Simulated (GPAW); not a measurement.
# Ballistic transport through a Sn chain with a Si atom on top of one atom, from relaxation to T(E)

How well does a Sn chain with a Si atom on top of one atom conduct once its atoms have relaxed, and how much do cheaper levels lose?

Calculated with GPAW 26.7.0; GPAW LCAO, PAW setups; relaxation of the junction within the symmetry of its start, lead ends held, in the first sound run; inputs show where later runs differ.

## 1. The structure

The cell holds 14 atoms: 13 Sn and 1 Si. Its edges and angles: a = 9.000 Å, b = 9.000 Å, c = 35.750 Å, α = 90.0°, β = 90.0°, γ = 90.0°. Regions: left lead, 6 atoms (6 Sn); channel, 2 atoms (1 Sn and 1 Si); right lead, 6 atoms (6 Sn). Vacuum lies along a and b. The structure is stacked along c, and the current runs across the ab planes.

Structure file:

```cif
data_structure
_symmetry_space_group_name_H-M 'P 1'
_symmetry_Int_Tables_number 1
_cell_length_a 9.0000
_cell_length_b 9.0000
_cell_length_c 35.7500
_cell_angle_alpha 90.000
_cell_angle_beta 90.000
_cell_angle_gamma 90.000
_cell_volume 2895.75
loop_
_atom_site_label
_atom_site_type_symbol
_atom_site_fract_x
_atom_site_fract_y
_atom_site_fract_z
_atom_site_occupancy
Sn1 Sn 0.50000 0.50000 0.03846 1
Sn2 Sn 0.50000 0.50000 0.11538 1
Sn3 Sn 0.50000 0.50000 0.19231 1
Sn4 Sn 0.50000 0.50000 0.26923 1
Sn5 Sn 0.50000 0.50000 0.34615 1
Sn6 Sn 0.50000 0.50000 0.42308 1
Sn7 Sn 0.50000 0.50000 0.50000 1
Si8 Si 0.76329 0.50000 0.50000 1
Sn9 Sn 0.50000 0.50000 0.57692 1
Sn10 Sn 0.50000 0.50000 0.65385 1
Sn11 Sn 0.50000 0.50000 0.73077 1
Sn12 Sn 0.50000 0.50000 0.80769 1
Sn13 Sn 0.50000 0.50000 0.88462 1
Sn14 Sn 0.50000 0.50000 0.96154 1
```

## 2. Relaxation

Transmission follows bond lengths closely, so the atoms between the held lead ends are relaxed first, within whatever symmetry the start has.

File run.py:

```python
import json
from ase import Atoms
from ase.constraints import FixAtoms
from ase.optimize import BFGS
from gpaw import GPAW, FermiDirac

device = Atoms(
    ['Sn', 'Sn', 'Sn', 'Sn', 'Sn', 'Sn', 'Sn', 'Si', 'Sn', 'Sn', 'Sn', 'Sn', 'Sn', 'Sn'],
    positions=[
        [4.50000, 4.50000, 1.37500],
        [4.50000, 4.50000, 4.12500],
        [4.50000, 4.50000, 6.87500],
        [4.50000, 4.50000, 9.62500],
        [4.50000, 4.50000, 12.37500],
        [4.50000, 4.50000, 15.12500],
        [4.50000, 4.50000, 17.87500],
        [6.86960, 4.50000, 17.87500],
        [4.50000, 4.50000, 20.62500],
        [4.50000, 4.50000, 23.37500],
        [4.50000, 4.50000, 26.12500],
        [4.50000, 4.50000, 28.87500],
        [4.50000, 4.50000, 31.62500],
        [4.50000, 4.50000, 34.37500]],
    cell=[[9.0, 0.0, 0.0], [0.0, 9.0, 0.0], [0.0, 0.0, 35.75]],
    pbc=True)

device.set_constraint(FixAtoms([0, 1, 2, 3, 4, 9, 10, 11, 12, 13]))
device.calc = GPAW(mode='lcao', basis='dzp', xc='PBE', h=0.18,
                   kpts={'size': (1, 1, 2), 'gamma': True},
                   symmetry={'tolerance': 1e-3, 'extra_ids': [1, 1, 1, 1, 1, 0, 0, 0, 0, 1, 1, 1, 1, 1]},
                   occupations=FermiDirac(0.1), maxiter=250,
                   mixer=dict(beta=0.1, nmaxold=8, weight=100.0),
                   convergence=dict(density=0.0001), txt='relax.txt')
path = []
opt = BFGS(device, maxstep=0.15)
opt.attach(lambda: path.append((device.get_potential_energy(), device.positions.tolist(), device.get_forces().tolist())))
relaxed = bool(opt.run(fmax=0.05, steps=50))
json.dump(dict(relaxed=relaxed, path=path, positions=device.positions.tolist(), moments=device.get_magnetic_moments().tolist(),
               forces=device.get_forces(apply_constraint=False).tolist()), open('result.json', 'w'))
```

Command:

```
OMP_NUM_THREADS=1 OPENBLAS_NUM_THREADS=1 python run.py
```

Output:

```text
Step          Energy          fmax
BFGS:    0      -33.205049        2.175647
BFGS:    1      -33.296702        1.535598
BFGS:    2      -33.394152        0.610445
BFGS:    3      -33.417520        0.469524
BFGS:    4      -33.449434        0.857293
BFGS:    5      -33.526091        1.319263
BFGS:    6      -33.627240        1.623554
BFGS:    7      -33.763389        1.786345
BFGS:    8      -34.141072        1.837336
BFGS:    9      -34.486145        1.868375
BFGS:   10      -34.763047        1.771997
BFGS:   11      -34.907475        1.272069
BFGS:   12      -34.952943        1.176092
BFGS:   13      -35.037766        0.941081
BFGS:   14      -35.113498        0.826758
BFGS:   15      -35.226208        0.468886
BFGS:   16      -35.257352        0.103200
BFGS:   17      -35.259855        0.019305
```

The job ended after 13 min (1 thread of Arm Neoverse V1, shared host; peak memory 1.6 GiB).

Step by step:

| step | energy less that of the first step (eV) | largest force (eV/Å) |
| --- | --- | --- |
| 1 | 0.0000 | 2.1756 |
| 2 | -0.0895 | 1.5356 |
| 3 | -0.1824 | 0.6104 |
| 4 | -0.2038 | 0.4695 |
| 5 | -0.2334 | 0.8573 |
| 6 | -0.3069 | 1.3193 |
| 7 | -0.4069 | 1.6236 |
| 8 | -0.5468 | 1.7863 |
| 9 | -0.9381 | 1.8373 |
| 10 | -1.2911 | 1.8684 |
| 11 | -1.5673 | 1.7720 |
| 12 | -1.7050 | 1.2721 |
| 13 | -1.7521 | 1.1761 |
| 14 | -1.8399 | 0.9411 |
| 15 | -1.9170 | 0.8268 |
| 16 | -2.0309 | 0.4689 |
| 17 | -2.0625 | 0.1032 |
| 18 | -2.0653 | 0.0193 |

The atoms that moved most (Å):

| atom | dx | dy | dz | length |
| --- | --- | --- | --- | --- |
| Sn7 | -0.969 | 0.000 | 0.000 | 0.969 |
| Sn9 | 0.776 | 0.000 | -0.387 | 0.867 |
| Sn6 | 0.776 | 0.000 | 0.387 | 0.867 |
| Si8 | -0.504 | 0.000 | 0.000 | 0.504 |

The relaxation lowered the energy of the cell by 2.07 eV (energies extrapolated to zero smearing; the optimiser's log prints free energies). The largest force left on a free atom is 0.019 eV/Å.

## 3. Double-zeta polarised basis

The script solves lead and junction separately, takes H and S in the orbital basis, and joins semi-infinite leads through their self-energies; the dzp basis is the working standard.

This step: GPAW LCAO, PAW setups; Landauer transmission from Green's functions with principal layers (ASE), zero bias (GPAW 26.7.0).

File run.py:

```python
import json
import numpy as np
from ase import Atoms
from ase.transport.calculators import TransportCalculator
from gpaw import GPAW, FermiDirac
from gpaw.lcao.tools import get_lcao_hamiltonian
from scipy.linalg import eigh

# The junction with lead layers at both ends, along the third cell vector
device = Atoms(
    ['Sn', 'Sn', 'Sn', 'Sn', 'Sn', 'Sn', 'Sn', 'Si', 'Sn', 'Sn', 'Sn', 'Sn', 'Sn', 'Sn'],
    positions=[
        [4.50000, 4.50000, 1.37500],
        [4.50000, 4.50000, 4.12500],
        [4.50000, 4.50000, 6.87500],
        [4.50000, 4.50000, 9.62500],
        [4.50000, 4.50000, 12.37500],
        [5.27623, 4.50000, 15.51214],
        [3.53070, 4.50000, 17.87500],
        [6.36545, 4.50000, 17.87500],
        [5.27623, 4.50000, 20.23786],
        [4.50000, 4.50000, 23.37500],
        [4.50000, 4.50000, 26.12500],
        [4.50000, 4.50000, 28.87500],
        [4.50000, 4.50000, 31.62500],
        [4.50000, 4.50000, 34.37500]],
    cell=[[9.0, 0.0, 0.0], [0.0, 9.0, 0.0], [0.0, 0.0, 35.75]],
    pbc=True)

# One principal layer of the lead: the first 3 atoms of the device
lead = Atoms(
    ['Sn', 'Sn', 'Sn'],
    positions=[
        [4.50000, 4.50000, 1.37500],
        [4.50000, 4.50000, 4.12500],
        [4.50000, 4.50000, 6.87500]],
    cell=[[9.0, 0.0, 0.0], [0.0, 9.0, 0.0], [0.0, 0.0, 8.25]],
    pbc=True)

settings = dict(mode='lcao', basis='dzp', xc='PBE', h=0.2,
                occupations=FermiDirac(0.1), maxiter=250,
                mixer=dict(beta=0.1, nmaxold=8, weight=100.0),
                convergence=dict(density=0.0001))
energies = np.arange(-2, 2 + 1e-9, 0.025)
eta = 0.0001
n1, n2 = 1, 1
# k and -k transmit alike, so half of the mesh across the current serves
mesh = [(i, j) for i in range(n1) for j in range(n2) if (i, j) <= (-i % n1, -j % n2)]
weights = np.array([1 if (i, j) == (-i % n1, -j % n2) else 2 for i, j in mesh]) / (n1 * n2)

# [... helper functions left out ...]
fermi_lead = ground_state(lead, (1, 1, 14), 'lead.txt')
fermi_device = ground_state(device, (1, 1, 2), 'device.txt')
# [... loop over the mesh left out, but for ...]
        # Shift the lead onto the potential of the device's first layer
        shift = ((H[:, 0, 0] - H0[:, 0, 0]) / S0[0, 0]).real.mean()
# [...]
kT = 8.617333e-5 * 300
bias = [0.1, 0.2, 0.5, 1.0, 1.5, 2.0]
# [... integrals and printing left out ...]
```

Output:

```text
basis functions: device 312, principal layer 69
Fermi level: lead -2.9469 eV, device -2.7959 eV; lead shifted by -0.0033 eV
largest coupling past the next layer 3.84e-07 eV, largest misfit of the first layer 0.054 eV
  E-E_F (eV)   T (one spin)  [channel counts left out]
    -2.000    7.7324e-01
    -1.975    7.8438e-01
    -1.950    7.9546e-01
    -1.925    8.0646e-01
    -1.900    8.1736e-01
    -1.875    8.2814e-01
    -1.850    8.3877e-01
    -1.825    8.4924e-01
    -1.800    8.5951e-01
    -1.775    8.6956e-01
    -1.750    8.7937e-01
    -1.725    8.8891e-01
    -1.700    8.9816e-01
    -1.675    9.0708e-01
    -1.650    9.1567e-01
    -1.625    9.2389e-01
[...]
1.825    1.5379e+00
     1.850    1.5302e+00
     1.875    1.5257e+00
     1.900    1.5244e+00
     1.925    1.5262e+00
     1.950    1.5309e+00
     1.975    1.5384e+00
     2.000    1.5484e+00
conductance at 300 K: 1.2693 G0 a cell; thermopower -7.447 uV/K
current from the zero-bias T(E) at 0.1 V: 9.8319 uA
current from the zero-bias T(E) at 0.2 V: 19.651 uA
current from the zero-bias T(E) at 0.5 V: 49.023 uA
current from the zero-bias T(E) at 1.0 V: 97.34 uA
current from the zero-bias T(E) at 1.5 V: 139.45 uA
current from the zero-bias T(E) at 2.0 V: 176.1 uA
```

Elapsed: 68 s, on 1 thread; peak memory 1.2 GiB.

This step gave:

| Property | Result |
| --- | --- |
| conductance | 1.269 G₀ |
| thermopower | -7.447 μV/K |
| largest coupling past the next principal layer | 3.84e-7 eV |
| largest misfit of the first principal layer | 0.05423 eV |
| shift that aligns the lead | -0.003329 eV |
| basis functions of the junction | 312 |
| basis functions of a principal layer | 69 |
| transmission at the Fermi level (one spin) | 1.270 |

One spin. The transmission, zone mean by energy, zero at the Fermi level:

energy (eV), transmission, zone mean and a bar:
```
   -2.000       0.77 ############
   -1.900       0.82 #############
   -1.800       0.86 ##############
   -1.700       0.90 ##############
   -1.600       0.93 ###############
   -1.500       0.96 ###############
   -1.400       0.98 ################
   -1.300       1.00 ################
   -1.200       0.10 ##
   -1.175       0.27 ####
   -1.100       0.00 
   -1.000       0.53 #########
   -0.900       0.68 ###########
   -0.800       0.66 ###########
   -0.700       0.68 ###########
   -0.600       0.72 ############
   -0.500       0.76 ############
   -0.400       0.80 #############
   -0.300       0.88 ##############
   -0.200       1.00 ################
   -0.100       1.14 ##################
    0.000       1.27 ####################
    0.100       1.40 ######################
    0.200       1.52 #########################
    0.300       1.65 ##########################
    0.400       1.71 ###########################
    0.500       1.64 ##########################
    0.600       1.49 ########################
    0.700       1.35 ######################
    0.800       1.26 ####################
    0.900       1.23 ####################
    1.000       1.26 ####################
    1.100       1.34 ######################
    1.200       1.49 ########################
    1.300       1.64 ##########################
    1.400       1.78 #############################
    1.450       1.86 ##############################
    1.500       1.80 #############################
    1.600       1.73 ############################
    1.700       1.62 ##########################
    1.800       1.55 #########################
    1.900       1.52 #########################
    2.000       1.55 #########################
```

Not self-consistent under bias; the bias window is split evenly. Table of current through one cell, from the zero-bias transmission by bias:

| bias (V) | current through one cell, from the zero-bias transmission (μA) |
| --- | --- |
| 0.100 | 9.83 |
| 0.200 | 19.7 |
| 0.500 | 49.0 |
| 1.000 | 97.3 |
| 1.500 | 139 |
| 2.000 | 176 |

The transmission of the three most open eigenchannels by energy, zero at the Fermi level:

| energy (eV) | channel 1 | channel 2 | channel 3 |
| --- | --- | --- | --- |
| -2.000 | 0.773 | 0 | 0 |
| -1.800 | 0.860 | 0 | 0 |
| -1.600 | 0.932 | 0 | 0 |
| -1.400 | 0.980 | 0 | 0 |
| -1.200 | 0.0999 | 0 | 0 |
| -1.000 | 0.535 | 0 | 0 |
| -0.800 | 0.655 | 0.00151 | 9.7e-4 |
| -0.600 | 0.650 | 0.0420 | 0.0297 |
| -0.400 | 0.641 | 0.116 | 0.0476 |
| -0.200 | 0.632 | 0.297 | 0.0717 |
| 0.000 | 0.632 | 0.546 | 0.0927 |
| 0.200 | 0.800 | 0.623 | 0.101 |
| 0.400 | 0.998 | 0.601 | 0.108 |
| 0.600 | 0.786 | 0.582 | 0.127 |
| 0.800 | 0.577 | 0.508 | 0.173 |
| 1.000 | 0.611 | 0.382 | 0.263 |
| 1.200 | 0.762 | 0.372 | 0.353 |
| 1.400 | 0.989 | 0.429 | 0.360 |
| 1.600 | 0.851 | 0.451 | 0.425 |
| 1.800 | 0.544 | 0.541 | 0.464 |
| 2.000 | 0.738 | 0.475 | 0.336 |

Couplings past the next layer reach 3.8e-7 eV, small enough to drop; the matrix elements of the cell's first layer differ from the bulk lead's by up to 0.054 eV. That layer keeps its own values in the calculation, and only beyond it is the lead taken as perfect. The Fermi levels of lead and junction count from different zeros of potential, one for each periodic cell; with both set to zero, the small remaining shift is what aligns them. By hand: G = 1.269 × 77.48 μS = 98.3 μS, a resistance of 10.2 kΩ; at 0.1 V a linear junction would pass 9.83 μA, and the integral over the bias window gives 9.83 μA. Mott's formula, S = -(π²/3)(k_B²T/e) d ln T/dE, has the prefactor 7.33 μV/K·eV at 300 K; T = 1.238 at -0.025 eV and 1.302 at 0.025 eV give a slope of 1.01 per eV and S = -7.39 μV/K, beside -7.45 μV/K from the thermal integral, which interpolates the same grid.

## 4. Single-zeta polarised basis

The second zeta is dropped, the polarisation orbitals stay.

run.py, as its differences from that of step 3:

```diff
@@ -39,3 +39,3 @@
 
-settings = dict(mode='lcao', basis='dzp', xc='PBE', h=0.2,
+settings = dict(mode='lcao', basis='szp(dzp)', xc='PBE', h=0.2,
                 occupations=FermiDirac(0.1), maxiter=250,
```

Output:

```text
basis functions: device 191, principal layer 42
Fermi level: lead -3.2113 eV, device -3.0256 eV; lead shifted by -0.0018 eV
largest coupling past the next layer 3.63e-07 eV, largest misfit of the first layer 0.059 eV
  E-E_F (eV)   T (one spin)  channels
    -2.000    8.1906e-01    1.0000
    -1.975    8.2984e-01    1.0000
    -1.950    8.4044e-01    1.0000
    -1.925    8.5085e-01    1.0000
    -1.900    8.6106e-01    1.0000
    -1.875    8.7105e-01    1.0000
    -1.850    8.8081e-01    1.0000
    -1.825    8.9032e-01    1.0000
    -1.800    8.9956e-01    1.0000
    -1.775    9.0852e-01    1.0000
    -1.750    9.1716e-01    1.0000
    -1.725    9.2548e-01    1.0000
    -1.700    9.3345e-01    1.0000
    -1.675    9.4107e-01    1.0000
    -1.650    9.4830e-01    1.0000
    -1.625    9.5514e-01    1.0000
[...]
1.825    1.4310e+00    3.0000
     1.850    1.4231e+00    3.0000
     1.875    1.4186e+00    3.0000
     1.900    1.4175e+00    3.0000
     1.925    1.4196e+00    3.0000
     1.950    1.4250e+00    3.0000
     1.975    1.4336e+00    3.0000
     2.000    1.4451e+00    3.0000
conductance at 300 K: 1.2637 G0 a cell; thermopower -7.783 uV/K
current from the zero-bias T(E) at 0.1 V: 9.7891 uA
current from the zero-bias T(E) at 0.2 V: 19.566 uA
current from the zero-bias T(E) at 0.5 V: 48.815 uA
current from the zero-bias T(E) at 1.0 V: 96.961 uA
current from the zero-bias T(E) at 1.5 V: 138.55 uA
current from the zero-bias T(E) at 2.0 V: 173.35 uA
```

Elapsed: 48 s, on 1 thread; peak memory 1.2 GiB.

This step gave:

* conductance: 1.264 G₀
* thermopower: -7.783 μV/K
* largest coupling past the next principal layer: 3.63e-7 eV
* largest misfit of the first principal layer: 0.05928 eV
* shift that aligns the lead: -0.001801 eV
* basis functions of the junction: 191
* basis functions of a principal layer: 42
* transmission at the Fermi level (one spin): 1.265
* open channels of the lead at the Fermi level (one spin): 3

One spin. Table of transmission, zone mean by energy, zero at the Fermi level:

| energy (eV) | transmission, zone mean |
| --- | --- |
| -2.000 | 0.819 |
| -1.900 | 0.861 |
| -1.800 | 0.900 |
| -1.700 | 0.933 |
| -1.600 | 0.962 |
| -1.500 | 0.983 |
| -1.400 | 0.997 |
| -1.375 | 0.999 |
| -1.300 | 0.971 |
| -1.200 | 0.512 |
| -1.175 | 0.624 |
| -1.100 | 0.329 |
| -1.000 | 0.295 |
| -0.900 | 0.605 |
| -0.800 | 0.637 |
| -0.700 | 0.654 |
| -0.600 | 0.699 |
| -0.500 | 0.739 |
| -0.400 | 0.790 |
| -0.300 | 0.870 |
| -0.200 | 0.986 |
| -0.100 | 1.13 |
| 0.000 | 1.26 |
| 0.100 | 1.40 |
| 0.200 | 1.53 |
| 0.300 | 1.65 |
| 0.400 | 1.71 |
| 0.500 | 1.65 |
| 0.600 | 1.49 |
| 0.700 | 1.34 |
| 0.800 | 1.25 |
| 0.900 | 1.22 |
| 1.000 | 1.25 |
| 1.100 | 1.34 |
| 1.200 | 1.48 |
| 1.300 | 1.68 |
| 1.400 | 1.75 |
| 1.450 | 1.77 |
| 1.500 | 1.75 |
| 1.600 | 1.64 |
| 1.700 | 1.52 |
| 1.800 | 1.44 |
| 1.900 | 1.42 |
| 2.000 | 1.45 |

Crossings of the lead's bands, unfolded to its shortest repeat. Open channels, zone mean against energy, zero at the Fermi level:

| energy (eV) | open channels, zone mean |
| --- | --- |
| -2.000 | 1 |
| -1.900 | 1 |
| -1.800 | 1 |
| -1.700 | 1 |
| -1.600 | 1 |
| -1.500 | 1 |
| -1.400 | 1 |
| -1.300 | 1 |
| -1.200 | 1 |
| -1.100 | 1 |
| -1.000 | 1 |
| -0.900 | 1 |
| -0.800 | 1 |
| -0.700 | 3 |
| -0.600 | 3 |
| -0.500 | 3 |
| -0.400 | 3 |
| -0.300 | 3 |
| -0.200 | 3 |
| -0.100 | 3 |
| 0.000 | 3 |
| 0.100 | 3 |
| 0.200 | 3 |
| 0.300 | 3 |
| 0.400 | 3 |
| 0.500 | 3 |
| 0.600 | 3 |
| 0.700 | 3 |
| 0.800 | 3 |
| 0.900 | 3 |
| 1.000 | 3 |
| 1.100 | 3 |
| 1.200 | 3 |
| 1.300 | 3 |
| 1.400 | 3 |
| 1.500 | 3 |
| 1.600 | 3 |
| 1.700 | 3 |
| 1.800 | 3 |
| 1.900 | 3 |
| 2.000 | 3 |

Not self-consistent under bias; the bias window is split evenly. Current through one cell, from the zero-bias transmission against bias:

| bias (V) | current through one cell, from the zero-bias transmission (μA) |
| --- | --- |
| 0.100 | 9.79 |
| 0.200 | 19.6 |
| 0.500 | 48.8 |
| 1.000 | 97.0 |
| 1.500 | 139 |
| 2.000 | 173 |

The transmission of the three most open eigenchannels by energy, zero at the Fermi level:

| energy (eV) | channel 1 | channel 2 | channel 3 |
| --- | --- | --- | --- |
| -2.000 | 0.819 | 0 | 0 |
| -1.900 | 0.861 | 0 | 0 |
| -1.800 | 0.900 | 0 | 0 |
| -1.700 | 0.933 | 0 | 0 |
| -1.600 | 0.962 | 0 | 0 |
| -1.500 | 0.983 | 0 | 0 |
| -1.400 | 0.997 | 0 | 0 |
| -1.300 | 0.971 | 0 | 0 |
| -1.200 | 0.512 | 0 | 0 |
| -1.100 | 0.329 | 0 | 0 |
| -1.000 | 0.295 | 0 | 0 |
| -0.900 | 0.605 | 0 | 0 |
| -0.800 | 0.637 | 2.1e-9 | 1.3e-9 |
| -0.700 | 0.623 | 0.0156 | 0.0145 |
| -0.600 | 0.632 | 0.0392 | 0.0273 |
| -0.500 | 0.635 | 0.0678 | 0.0366 |
| -0.400 | 0.632 | 0.112 | 0.0462 |
| -0.300 | 0.629 | 0.184 | 0.0577 |
| -0.200 | 0.629 | 0.287 | 0.0707 |
| -0.100 | 0.630 | 0.413 | 0.0833 |
| 0.000 | 0.632 | 0.540 | 0.0930 |
| 0.100 | 0.665 | 0.631 | 0.0989 |
| 0.200 | 0.798 | 0.626 | 0.102 |
| 0.300 | 0.929 | 0.617 | 0.105 |
| 0.400 | 0.998 | 0.607 | 0.109 |
| 0.500 | 0.936 | 0.597 | 0.117 |
| 0.600 | 0.775 | 0.590 | 0.129 |
| 0.700 | 0.609 | 0.586 | 0.147 |
| 0.800 | 0.588 | 0.485 | 0.175 |
| 0.900 | 0.599 | 0.404 | 0.214 |
| 1.000 | 0.626 | 0.354 | 0.266 |
| 1.100 | 0.682 | 0.327 | 0.326 |
| 1.200 | 0.785 | 0.380 | 0.317 |
| 1.300 | 0.915 | 0.416 | 0.344 |
| 1.400 | 0.997 | 0.438 | 0.316 |
| 1.500 | 0.951 | 0.455 | 0.340 |
| 1.600 | 0.803 | 0.465 | 0.372 |
| 1.700 | 0.633 | 0.473 | 0.416 |
| 1.800 | 0.488 | 0.480 | 0.475 |
| 1.900 | 0.554 | 0.486 | 0.378 |
| 2.000 | 0.656 | 0.492 | 0.297 |

The conductance, 1.26 G₀, lies 0.4 % below that of the dzp run.

(Continued in part 2 of 2.)

[Logs are printed without paths, hosts, clocks, repeated set-up lines and the standing remarks that a program may print on its own settings, such as how far it seeks lower states.]

[Hosts, paths, dates, database ids (printed as entryN), source tags and the programs' standing remarks are cut or masked in the printed files.]
